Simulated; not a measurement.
# BeCl2 (model cell, started as fluorite): a soft mode frozen in, part 3 of 3

Which phase does BeCl2 (model cell, started as fluorite) fall into along its unstable mode, and how much energy does it gain?

DFT PBEsol, scalar-relativistic, plane waves, PAW; PAW set soft_1.

So far. Step 4 (The mode frozen in, largest atomic shift 0.6 Å): The run ends at a pressure of 5.07 GPa, with forces up to 0.87 eV/Å. Step 5 (Energy along the mode, all amplitudes (two of the runs …): The lowest of the steps tried is the last one, at 0.6 Å, 158 meV/atom below the parent; the bottom of the well need not coincide with a step.

The structure was built from a prototype and need not be the compound's stable phase.

### 6. Relaxing from the distorted cell (continued)

Relaxation path (22 of 37):

```csv
step,energy less that of the first step (eV),largest force component (eV/Å),pressure (GPa),volume (Å³)
1,0.0000,0.6606,5.07,207.54
3,-1.9081,0.7730,-0.21,235.99
4,-2.9320,0.5283,-0.10,244.51
6,-5.1496,0.4515,1.05,254.35
8,-6.8211,0.2455,1.96,253.71
10,-8.1928,0.6344,0.84,250.76
11,-8.9632,0.8553,0.73,246.31
13,-9.8784,0.1608,0.33,258.39
15,-9.9926,0.0322,-0.08,267.15
16,-9.9995,0.0469,-0.18,261.83
18,-10.0015,0.0018,0.00,262.22
20,-10.0005,0.0221,-0.06,263.06
22*,-10.2204,0.0074,0.73,262.45
23,-10.2647,0.0132,0.55,268.39
25,-10.3509,0.0121,0.19,291.25
27,-10.3679,0.0153,0.05,307.39
28,-10.3705,0.0217,0.07,315.28
30,-10.3708,0.0021,0.00,319.05
32,-10.3709,0.0018,-0.01,319.06
34,-10.3711,0.0049,0.00,318.11
35,-10.3712,0.0026,0.00,317.56
37*,-10.3769,0.0009,0.01,317.29
```

Relaxation steps marked * repeat the geometry before them on a plane-wave basis chosen anew for their cell, so energy and pressure can jump there. Other such steps can lie between the rows shown. Relaxation step 20 was tried and not accepted.

The run keeps the 4 symmetry operations that it works with, so distortions that break them were not tested.

```csv
cell as run,before,after,change
a (Å),4.187,5.664,+35.3 %
b (Å),7.251,5.197,-28.3 %
c (Å),7.251,11.402,+57.2 %
α (°),99.59,77.78,-21.9 %
β (°),73.22,75.62,+3.3 %
volume (Å³/atom),17.30,26.44,+52.9 %
```

The atoms that moved most (Å, as changes of fractional coordinates times the final cell):

```csv
atom,dx,dy,dz,length
Be1,-0.013,-0.357,-0.498,0.612
Be3,-0.013,0.498,0.357,0.612
Be2,0.013,-0.498,-0.357,0.612
Be4,0.013,0.357,0.498,0.612
Cl8,-0.092,0.055,-0.427,0.440
Cl10,0.092,-0.055,0.427,0.440
Cl12,0.092,-0.427,0.055,0.440
Cl6,-0.092,0.427,-0.055,0.440
```

Final coordinates:

```
Be Cl
1.0
     0.00000   -4.00501   -4.00501
     4.76795    1.46259   -1.46259
     6.50305   -8.31546    4.31045
Be Cl
4 8
Direct
  0.75446 0.50951 0.99103
  0.49549 0.24049 0.50897
  0.75451 0.00951 0.99103
  0.49554 0.74049 0.50897
  0.25124 0.94329 0.61061
  0.89726 0.71233 0.09260
  0.63815 0.44329 0.61061
  0.51014 0.21233 0.09260
  0.99876 0.30671 0.88939
  0.73986 0.03767 0.40740
  0.61185 0.80671 0.88939
  0.35274 0.53767 0.40740
```

Numbers from this step:

```yaml
pressure: 0.009889 GPa
gap_on_the_k_mesh: 6.238 eV
volume_per_atom: 26.44 Å³
```

The distorted start has space group C2/c; the relaxation ends in C2/c.

### 7. The phases reached

The phases reached along the modes that were followed are set side by side.

Energies are those of the first relaxation, on the mesh of the frozen mode; space group, volume and gap are those of the last relaxation. Phases, by row:

```csv
mode frozen in,space group,energy from parent (meV/atom),volume (Å³/atom),gap on mesh (eV),lowest zone-centre optical mode (cm⁻¹),largest shift (Å)
parent,Fm-3m,0,17.3,1.9,–,–
"q = (0, -0.5, -0.5), 334i cm⁻¹",I4/mmm,-612,41.84,5.367,33.6,2.94
"q = (0, -0.5, -0.5), 334i cm⁻¹",Cmmm,-681,28.85,4.331,36.1,2.026
"q = (0, -0.5, -0.5), 334i cm⁻¹",P2/m,-682.5,26.92,3.952,29.3,2.005
"q = (0, 0.25, -0.5), 330i cm⁻¹",C2/c,-1023,26.44,6.238,–,1.419
```

### 8. What came out

| Item | Value |
| --- | --- |
| unstable mode of the parent | q = (0, 0.25, -0.5), 330i cm⁻¹ |
| depth at the lowest point sampled | 158 meV/atom |
| largest atomic shift at that point | 0.6 Å |
| space group reached (within 0.01 Å) | C2/c |
| energy gained over the parent (first relaxation, on the mesh of the frozen mode) | 1023 meV/atom |
| volume per atom, phase reached | 26.4 Å³ |
| gap on the k-mesh, phase reached | 6.24 eV |

In words: Along this mode the structure falls into C2/c, 1023 meV/atom below the parent. At the parent's cell the well is 157.9 meV/atom deep on the steps tried, with its lowest point at a shift of 0.6 Å. That is the last step tried, so the steps alone don't bracket the bottom of the well. Relaxing atoms and cell changes the gain by +864.74 meV/atom against the lowest step (energies at zero smearing). Most of the total comes from this relaxation. The modes of the phase reached were not computed on this path. Of the 4 patterns followed to their end from this parent, this one reaches the lowest energy. Each path keeps the symmetry of its pattern, so a lower phase may lie along a pattern not tried. The program warns that the interpolation holds no quadrupole term, so branches close to Γ can be off in this crystal. The volume moved by more than a tenth on the k mesh of the start, so the energy gain is rough. The PAW files were made for PBE and serve the other functionals too. The starting cell was built on a prototype and not taken from a measurement, so the phase need not exist.

Run time: 5.5 min on 4 threads of Intel Xeon Platinum 8488C (Sapphire Rapids), shared host (cell relaxation, PBEsol, BeCl2, 12 atoms, k-mesh 6×4×6, cutoff 420 eV).

[Logs are printed without paths, hosts, clocks, repeated set-up lines and the standing remarks that a program may print on its own settings, such as how far it seeks lower states.]

[Hosts, paths, dates, database ids (printed as entryN), source tags and the programs' standing remarks are cut or masked in the printed files.]
